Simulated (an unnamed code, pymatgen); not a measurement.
# LiAgBr3: how the pattern answers strain component zz

```cif
data_sample
_cell_length_a 7.65931
_cell_length_b 7.37243
_cell_length_c 5.31069
_cell_angle_alpha 90.0000
_cell_angle_beta 92.8097
_cell_angle_gamma 90.0000
_space_group_name_H-M_alt 'Cm'
_space_group_IT_number 8
loop_
_space_group_symop_operation_xyz
  'x,y,z'
  'x,-y,z'
  'x+1/2,y+1/2,z'
  'x+1/2,-y+1/2,z'
loop_
_atom_site_label
_atom_site_type_symbol
_atom_site_fract_x
_atom_site_fract_y
_atom_site_fract_z
_atom_site_occupancy
  Ag1 Ag 0.46860 0.000000 0.52365 1
  Br1 Br 0.71286 0.74587 0.53284 1
  Br2 Br 0.45984 0.000000 0.02530 1
  Li1 Li 0.14623 0.000000 0.84856 1
```

The structure is made up (other elements in a known structure type) and was relaxed with DFT (PBEsol) in that symmetry; it need not be stable.

The pattern is calculated, not measured: kinematic powder X-ray diffraction, neutral independent atoms without anomalous dispersion, Lorentz-polarisation factor of an unpolarised beam without monochromator (pymatgen; isotropic B of 0.79 Å² (Ag), 0.77 Å² (Br) and 1.58 Å² (Li)).

Radiation: Mo Kα (mean) X-rays, λ = 0.71073 Å; lines of intensity 1 or more. The frame has x along a, y in the ab plane and z along c*. The series: strain component zz, fractional coordinates held.

Lines within 0.002° are merged and each list is scaled to its strongest, cut at its first lines and, in the strained lists, at 1. Unstrained pattern:

| 2θ (°) | d (Å) | I | hkl |
| --- | --- | --- | --- |
| 7.677 | 5.3085 | 100.0 | 110 |
| 7.683 | 5.3043 | 49.9 | 001 |
| 11.053 | 3.6900 | 1.4 | 111 |
| 12.843 | 3.1773 | 6.7 | 2 0 -1 |
| 13.458 | 3.0328 | 6.4 | 201 |
| 13.484 | 3.0270 | 12.7 | 021 |
| 15.388 | 2.6543 | 60.9 | 220 |
| 15.401 | 2.6522 | 30.4 | 002 |
| 16.959 | 2.4099 | 14.6 | 310 |
| 16.983 | 2.4067 | 14.5 | 2 2 -1 |
| 16.991 | 2.4055 | 14.5 | 1 1 -2 |
| 17.455 | 2.3420 | 12.6 | 221 |
| 17.463 | 2.3409 | 12.6 | 112 |
| 17.472 | 2.3397 | 12.6 | 130 |

Strain +0.01: cell a = 7.6593 Å, b = 7.3724 Å, c = 5.3637 Å, α = 90.00°, β = 92.78°, γ = 90.00°; space group Cm.

```tsv
2θ (°)	I	hkl
7.607	51.0	001
7.677	100.0	110
10.996	1.4	111
12.804	6.8	2 0 -1
13.408	6.4	201
13.440	12.8	021
15.247	31.3	002
15.388	60.9	220
16.856	14.8	1 1 -2
16.952	14.6	2 2 -1
16.959	14.6	310
17.323	12.9	112
17.416	12.7	221
17.472	12.6	130
```

Strain +0.03: cell a = 7.6593 Å, b = 7.3724 Å, c = 5.4696 Å, α = 90.00°, β = 92.73°, γ = 90.00°; space group Cm.

```
2θ (°)      I     hkl
 7.459   53.3     001
 7.676  100.0     110
10.887    1.5     111
12.728    6.9  2 0 -1
13.313    6.6     201
13.357   13.0     021
14.949   33.0     002
15.388   60.9     220
16.596   15.5  1 1 -2
16.895   14.7  2 2 -1
16.958   14.6     310
17.051   13.5     112
17.342   12.8     221
17.472   12.6     130
```

At strain +0.03, 110 at 7.677° hardly moves; 220 at 15.388° hardly moves; 001 at 7.683° moves to 7.459°; 002 at 15.401° moves to 14.949°. The space group is kept, so lines move without splitting. A line shifts by Δ(2θ) = −2 tan θ Δd/d, more at high angle for equal Δd/d.

Measured cost of this study's runs, whether or not they are used above (LiAgBr3), all on 4 threads of Intel Xeon Platinum 8488C (Sapphire Rapids), shared host:

| program | run | level | atoms | k-mesh | cutoff | runs | wall time |
| --- | --- | --- | --- | --- | --- | --- | --- |
| pymatgen | X-ray powder pattern | – | – | – | – | 3 | 1.5 to 1.7 s each |
| unnamed code | cell relaxation | PBEsol | 5 | 5×5×5 | 420 eV | 1 | 26 s |

[Logs are printed without paths, hosts, clocks, repeated set-up lines and the standing remarks that a program may print on its own settings, such as how far it seeks lower states.]

[A formula made up here can match a known compound.]
